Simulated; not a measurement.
# Al(100) / 3 × (3 Pd(100), 3 Al(100)) / Al(100): do interface resistances add?

Aim: resistance against the number of bilayers, first Al(100) / 3 × (3 Pd(100), 3 Al(100)) / Al(100).

Calculated with an electronic-structure code; plane-wave DFT, PBE, PAW files; ballistic transport by layer matching (Landauer), zero bias; PAW set soft_1.

Report form: the programs' logs are mostly left out.

## (1) Starting point

The cell holds 24 atoms: 15 Al and 9 Pd. Its edges and angles: a = 2.862 Å, b = 2.862 Å, c = 46.523 Å, α = 90.0°, β = 90.0°, γ = 90.0°. It derives from Al and Pd. Regions: lead, 9 atoms (9 Al); films, 15 atoms (9 Pd and 6 Al). The structure is stacked along c, and the current runs across the ab planes.

## (2) With 3 films

The film is laid into the lead at the lead's in-plane lattice, and the cell closes on the lead's own image. The mesh across the current, 26×26, is finer than the density's, because channels open and close sharply across the zone. Energies from -1 to 1 eV in steps of 0.036 eV cover the slope of the Fermi function at 300 K, so the program can form a conductance.

input.yaml reads:

```yaml
crystal:
  lattice:
    - [2.862347037, 0.0, 0.0]
    - [0.0, 2.862347037, 0.0]
    - [0.0, 0.0, 46.5226926149]
  atoms:
    - { symbol: Al, position: [0.0, 0.0, 0.021752664] }
    - { symbol: Al, position: [0.5, 0.5, 0.0652579919] }
    - { symbol: Al, position: [0.0, 0.0, 0.1087633199] }
    - { symbol: Al, position: [0.5, 0.5, 0.1522686479] }
    - { symbol: Pd, position: [0.0, 0.0, 0.1933224274] }
    - { symbol: Pd, position: [0.5, 0.5, 0.2319246586] }
    - { symbol: Pd, position: [0.0, 0.0, 0.2705268898] }
    - { symbol: Al, position: [0.5, 0.5, 0.3115806694] }
    - { symbol: Al, position: [0.0, 0.0, 0.3550859973] }
    - { symbol: Al, position: [0.5, 0.5, 0.3985913253] }
    - { symbol: Pd, position: [0.0, 0.0, 0.4396451048] }
    - { symbol: Pd, position: [0.5, 0.5, 0.478247336] }
    - { symbol: Pd, position: [0.0, 0.0, 0.5168495672] }
    - { symbol: Al, position: [0.5, 0.5, 0.5579033468] }
    - { symbol: Al, position: [0.0, 0.0, 0.6014086747] }
    - { symbol: Al, position: [0.5, 0.5, 0.6449140027] }
    - { symbol: Pd, position: [0.0, 0.0, 0.6859677823] }
    - { symbol: Pd, position: [0.5, 0.5, 0.7245700134] }
    - { symbol: Pd, position: [0.0, 0.0, 0.7631722446] }
    - { symbol: Al, position: [0.5, 0.5, 0.8042260242] }
    - { symbol: Al, position: [0.0, 0.0, 0.8477313521] }
    - { symbol: Al, position: [0.5, 0.5, 0.8912366801] }
    - { symbol: Al, position: [0.0, 0.0, 0.9347420081] }
    - { symbol: Al, position: [0.5, 0.5, 0.978247336] }
kpoints:
  mp_grid: { grid: [13, 13, 1] }
hamiltonian:
  xc: pbe
  pseudopotentials: { kind: paw, paw: { folder: soft_1 } }
scf:
  occupations: { method: fermi_dirac, width: 0.1 }
output:
  transmission: { leads: [[0, 1]], kmesh: [26, 26], e_range: [-1.0, 1.0], de: 0.036 }
  write_potential: true
  write_density: true
  volumetric_format: npy
  elf: true
```

Launch:

```sh
dft run input.yaml --threads 4 --pin off --max-ram 8192MiB --backend cpu --events-out ev --progress --plain --runs-dir out
```

Elapsed: 4.7 min, on 4 threads of Arm Neoverse V1, shared host; peak memory 1.7 GiB.

Numbers from this step:

```
free energy                                                                : -70823.9819 eV
energy at zero smearing                                                    : -70823.7743 eV
Fermi energy                                                               : 12.01 eV
cell area                                                                  : 8.193 Å²
step of the lead's potential                                               : 33.4 meV
ballistic conductance of the lead                                          : 1.53e15 S/m²
estimated errors of the lead's conductance                                 : 0, 5.4, 0.1 % (band edges, k-mesh, distance from neutral)
lead conductance per cell                                                  : 1.619 G₀
conductance of the junction                                                : 2.55e14 S/m²
junction conductance per cell                                              : 0.2699 G₀
estimated errors of the junction's conductance                             : 0, 0, 15.3, 52.1, 0.1 % (energy step, band edges, k-mesh, leads' steps, distance from neutral)
area resistance that the stack adds (contact term taken off, spin by spin) : 3.264 fΩ m²
```

Per spin. Table of transmission, zone mean by energy, zero at the Fermi level:

| energy (eV) | transmission, zone mean |
| --- | --- |
| -1.000 | 0.523 |
| -0.964 | 0.538 |
| -0.892 | 0.497 |
| -0.856 | 0.483 |
| -0.784 | 0.445 |
| -0.748 | 0.370 |
| -0.676 | 0.346 |
| -0.640 | 0.288 |
| -0.568 | 0.280 |
| -0.532 | 0.236 |
| -0.460 | 0.208 |
| -0.424 | 0.203 |
| -0.352 | 0.209 |
| -0.316 | 0.237 |
| -0.244 | 0.279 |
| -0.208 | 0.288 |
| -0.136 | 0.269 |
| -0.100 | 0.263 |
| -0.028 | 0.266 |
| 0.008 | 0.273 |
| 0.080 | 0.252 |
| 0.116 | 0.247 |
| 0.188 | 0.277 |
| 0.224 | 0.279 |
| 0.260 | 0.311 |
| 0.296 | 0.271 |
| 0.332 | 0.288 |
| 0.404 | 0.316 |
| 0.440 | 0.295 |
| 0.512 | 0.340 |
| 0.548 | 0.309 |
| 0.620 | 0.332 |
| 0.656 | 0.365 |
| 0.728 | 0.319 |
| 0.764 | 0.354 |
| 0.836 | 0.361 |
| 0.872 | 0.368 |
| 0.944 | 0.361 |
| 0.980 | 0.369 |

Per spin. Table of open channels, zone mean, lead by energy, zero at the Fermi level:

```
energy (eV)  open channels, zone mean, lead
     -1.000                            1.54
     -0.928                            1.59
     -0.856                            1.58
     -0.784                            1.55
     -0.712                            1.56
     -0.676                            1.56
     -0.604                            1.55
     -0.532                            1.54
     -0.460                            1.52
     -0.388                            1.53
     -0.316                            1.55
     -0.244                            1.56
     -0.172                            1.61
     -0.100                            1.57
     -0.028                            1.62
      0.008                            1.63
      0.080                            1.60
      0.152                            1.66
      0.224                            1.67
      0.296                            1.71
      0.368                            1.77
      0.440                            1.76
      0.512                            1.77
      0.584                            1.77
      0.656                            1.75
      0.692                            1.73
      0.764                            1.76
      0.836                            1.80
      0.908                            1.82
      0.980                            1.84
```

Transmission over k1 and k2. At 0.0080 eV from the Fermi level.

log10 of the mean of each cell. Values, 12 rows by 16 columns:
```
-0.7 -0.9 -0.5 -0.8 -0.9 -1.7 -0.8 -0.3 -0.4 -0.4 -1.2 -1.3 -0.8 -0.5 -0.9 -0.6
-0.7 -0.6  0.0 -0.3 -0.6 -0.9 -1.0 -0.6 -0.7 -0.7 -1.2 -0.7 -0.5 -0.2 -0.1 -0.6
-3.3 -0.6 -0.4 -1.0 -1.2 -1.0 -0.4 -0.1 -0.3 -0.1 -0.8 -1.0 -1.4 -0.9 -0.3 -1.2
-4.4 -1.3 -0.9 -0.8 -1.0 -0.2 -0.1 -0.4 -0.8 -0.2 -0.1 -0.5 -1.3 -0.8 -0.9 -1.7
-1.0 -0.8 -1.2 -0.4 -0.2 -0.1 -0.7 -2.1 -2.3 -1.4 -0.4 -0.1 -0.3 -0.7 -1.0 -0.7
-0.2 -0.5 -0.8 -0.3 -0.2 -1.1 -2.2 -2.0 -1.6 -2.2 -2.1 -0.6 -0.2 -0.4 -0.9 -0.3
-0.2 -0.5 -1.0 -0.1 -0.2 -0.5 -1.6 -2.3 -2.1 -2.3 -1.2 -0.2 -0.2 -0.3 -1.1 -0.3
-5.1 -1.0 -1.1 -1.2 -0.4 -0.1 -0.3 -1.1 -1.9 -0.7 -0.1 -0.1 -0.7 -1.3 -1.0 -1.3
-3.9 -0.8 -0.6 -0.8 -2.3 -0.6 -0.2 -0.2 -0.4 -0.1 -0.2 -1.2 -1.7 -0.8 -0.5 -1.3
-0.9 -0.6 -0.2 -0.9 -0.9 -0.9 -0.7 -0.2 -0.4 -0.2 -1.5 -0.8 -1.1 -0.6 -0.2 -0.7
-0.9 -0.9 -0.2 -0.3 -0.5 -1.1 -0.8 -0.9 -0.8 -1.0 -1.0 -0.8 -0.4 -0.3 -0.3 -1.0
-0.2 -0.8 -0.6 -1.4 -1.9 -2.6 -1.1 -0.2 -0.2 -0.4 -2.0 -2.3 -1.7 -0.7 -1.0 -0.5
```
Columns: k1 (b1) from -0.5 to 0.462; rows upwards: k2 (b2) from -0.5 to 0.462.

Open channels over k1 and k2. At 0.0080 eV from the Fermi level.

Ten even steps from '_' (0.00) to '@' (4.00):
```
__@@@@::++++++++++++++++++++++++++++++++++++++::@@@@
@@@@####::++++++++++++++++++++++++++++++++++::####@@
++::######++++++++::::::::::::::::::++++++++######::
++++::######++::::::::::::::::::::::::::++######::++
++++++++####::::::::::::::::::::::::::::::####++++++
++++++++++::::::::::++++++++++++++::::::::::++++++++
++++++++::::::::++++++++++++++++++++++::::::::++++++
++++++++::::::++::::::::::::::::::::::++::::::++++++
++++++::::::::++::::::::::::::::::::::++::::::::++++
++++++::::::++++::::::::::::::::::::::++++::::::++++
++++++::::::++++::::::::::::::::::::::++++::::::++++
++++++::::::++++::::::::::::::::::::::++++::::::++++
++++++::::::++++::::::::::::::::::::::++++::::::++++
++++++::::::++++::::::::::::::::::::::++++::::::++++
++++++::::::++++::::::::::::::::::::::++++::::::++++
++++++::::::++++::::::::::::::::::::::++++::::::++++
++++++::::::::++::::::::::::::::::::::++::::::::++++
++++++++::::::++::::::::::::::::::::::++::::::++++++
++++++++::::::::++++++++++++++++++++++::::::::++++++
++++++++++::::::::::++++++++++++++::::::::::++++++++
++++++++####::::::::::::::::::::::::::::::####++++++
++++::######++::::::::::::::::::::::::::++######::++
++::######++++++++::::::::::::::::::++++++++######::
@@@@####::++++++++++++++++++++++++++++++++++::####@@
__@@@@::++++++++++++++++++++++++++++++++++++++::@@@@
@@__@@++++++++++++++++++++++++++++++++++++++++++@@__
```
Columns: k1 (b1) from -0.5 to 0.462; rows upwards: k2 (b2) from -0.5 to 0.462.

Electrostatic potential energy in the ca plane at fractional y = 0.000, with atoms of Al and Pd within 0.2 Å of it. With pseudopotentials it is smooth inside the atoms' cores, unlike the true potential.

Values in eV, 5 rows by 16 columns, each cell a mean:
```
  2   2  11  13   2   2  11  14 -20 -30  13   9 -37 -10  14   7
  7   5  12  12   8   4  12  12   7   3  14  13   1   9  12  12
 12  11  12  12  12  11  12  12  13  13  14  14  12  13  11  13
  3   1  12  13   4   0  12  13  -1  -8  14  12 -12   4  13  10
  3   5  11  13   3   6  10  14 -25 -36  12   7 -43 -14  14   6
```
Columns run along c (16.0 Å, from fractional 0.00 to 0.34 of the cell; values clipped at the 3rd and 97th percentile), rows up along a (2.9 Å). Atoms in or near the plane, at fractional coordinates: Al at (0.02, 0.00), Al at (0.11, 0.00), Pd at (0.19, 0.00), Pd at (0.27, 0.00).

ELF in the ca plane at fractional y = 0.000, with atoms of Al and Pd within 0.2 Å of it. It is the smooth field of the valence electrons, not physical close to the nuclei.

Ten even steps from '0' (0.08) to '9' (0.64), each cell a mean:
```
72001764236830006643224633541111453364222466
97337975557984369755433566521111256653344689
99999988778999999877653233222222223323567789
99999999999999999988864222222222222224688899
99999988888999999888764222222222222224677899
99769986667997689866543455422112245543455689
84004874346851037743334655531111365554333578
71340663235721505632225532551111452355222365
```
Columns run along c (16.0 Å, from fractional 0.00 to 0.34 of the cell), rows up along a (2.9 Å). Atoms in or near the plane, at fractional coordinates: Al at (0.02, 0.00), Al at (0.11, 0.00), Pd at (0.19, 0.00), Pd at (0.27, 0.00).

Valence density in the ca plane at fractional y = 0.000, with atoms of Al and Pd within 0.2 Å of it. It is the smooth field of the valence electrons, not physical close to the nuclei.

Ten steps, logarithmic in the rise over the least value, from '0' (0 e/Å³) to '9' (15 e/Å³), each cell a mean:
```
10000110001110001100114799741111489974100011
11111111011111111111112577531111257752110111
11111111111111111111111233211111123321111111
11111111111111111111111111111111112111111111
11111111111111111111111222211111122221111111
11111111111111111111112455421111245542111111
11001110001110011100113688731111378863110011
10000110001100001100014899841111489984100011
```
Columns run along c (16.0 Å, from fractional 0.00 to 0.34 of the cell), rows up along a (2.9 Å). Atoms in or near the plane, at fractional coordinates: Al at (0.02, 0.00), Al at (0.11, 0.00), Pd at (0.19, 0.00), Pd at (0.27, 0.00).

The lead's potential steps by 33 meV from period to period, which the log calls too much for a lead. The program estimates the junction's conductance to 15 % from the k-mesh, 0.1 % from the leads' distance from neutral and 52 % from their steps; more lead layers would test the latter.

By hand: 1/G − 1/G_lead = 1/0.2553 − 1/1.531 = 3.26 fΩ m² with G in 10¹⁵ S/m².

## (3) With 4 films, bilayers 4

The stack now holds 4 films; the k-mesh follows the cell, and the energies span -0.27 to 0.27 eV.

System of this step: Al(100) / 4 × (3 Pd(100), 3 Al(100)) / Al(100). The cell holds 30 atoms: 18 Al and 12 Pd. Cell: a = 2.862 Å, b = 2.862 Å, c = 57.982 Å, α = 90.0°, β = 90.0°, γ = 90.0°. It derives from Al and Pd. Regions: lead, 9 atoms (9 Al); films, 21 atoms (12 Pd and 9 Al). The structure is stacked along c, and the current runs across the ab planes.

input.yaml reads:

```yaml
crystal:
  lattice:
    - [2.862347037, 0.0, 0.0]
    - [0.0, 2.862347037, 0.0]
    - [0.0, 0.0, 57.9822868199]
  atoms:
    - { symbol: Al, position: [0.0, 0.0, 0.0174534768] }
    - { symbol: Al, position: [0.5, 0.5, 0.0523604305] }
    - { symbol: Al, position: [0.0, 0.0, 0.0872673842] }
    - { symbol: Al, position: [0.5, 0.5, 0.1221743379] }
    - { symbol: Pd, position: [0.0, 0.0, 0.1551142661] }
    - { symbol: Pd, position: [0.5, 0.5, 0.1860871689] }
    - { symbol: Pd, position: [0.0, 0.0, 0.2170600718] }
    - { symbol: Al, position: [0.5, 0.5, 0.25] }
[... 18 atom lines left out ...]
    - { symbol: Al, position: [0.0, 0.0, 0.8778256621] }
    - { symbol: Al, position: [0.5, 0.5, 0.9127326158] }
    - { symbol: Al, position: [0.0, 0.0, 0.9476395695] }
    - { symbol: Al, position: [0.5, 0.5, 0.9825465232] }
kpoints:
  mp_grid: { grid: [13, 13, 1] }
hamiltonian:
  xc: pbe
  pseudopotentials: { kind: paw, paw: { folder: soft_1 } }
scf:
  occupations: { method: fermi_dirac, width: 0.1 }
output:
  transmission:
    leads: [[0, 1]]
    kmesh: [26, 26]
    e_range: [-0.27, 0.27]
    de: 0.036
  write_potential: true
  write_density: true
  volumetric_format: npy
```

Run time: 3.6 min. Hardware: 4 threads; peak memory 2.5 GiB.

This step gave:

```
free energy                                                                : -93356.9541 eV
energy at zero smearing                                                    : -93356.6916 eV
Fermi energy                                                               : 12.30 eV
step of the lead's potential                                               : 33.2 meV
lead conductance per cell                                                  : 1.618 G₀
conductance of the junction                                                : 2.33e14 S/m²
junction conductance per cell                                              : 0.2463 G₀
estimated errors of the junction's conductance                             : 0.4, 0.3, 15.6, 65.1, 1 % (energy step, band edges, k-mesh, leads' steps, distance from neutral)
area resistance that the stack adds (contact term taken off, spin by spin) : 3.639 fΩ m²
```

Per spin. Transmission, zone mean against energy, zero at the Fermi level:

```csv
energy (eV),"transmission, zone mean"
-0.270,0.216
-0.234,0.247
-0.198,0.260
-0.162,0.250
-0.126,0.296
-0.090,0.260
-0.054,0.245
-0.018,0.256
0.018,0.232
0.054,0.269
0.090,0.258
0.126,0.261
0.162,0.258
0.198,0.267
0.234,0.272
0.270,0.270
```

The conductance of the junction is 2.3e14 S/m², 8.7 % under the 2.6e14 S/m² of the last finished run, within the error estimates, leads' steps apart, of 15 and 16 %. The estimate from the leads' steps, 65 %, is larger still.

[end of part 1 of 2]

[Logs are printed without paths, hosts, clocks, repeated set-up lines and the standing remarks that a program may print on its own settings, such as how far it seeks lower states.]

[Hosts, paths, dates, database ids (printed as entryN), source tags and the programs' standing remarks are cut or masked in the printed files.]
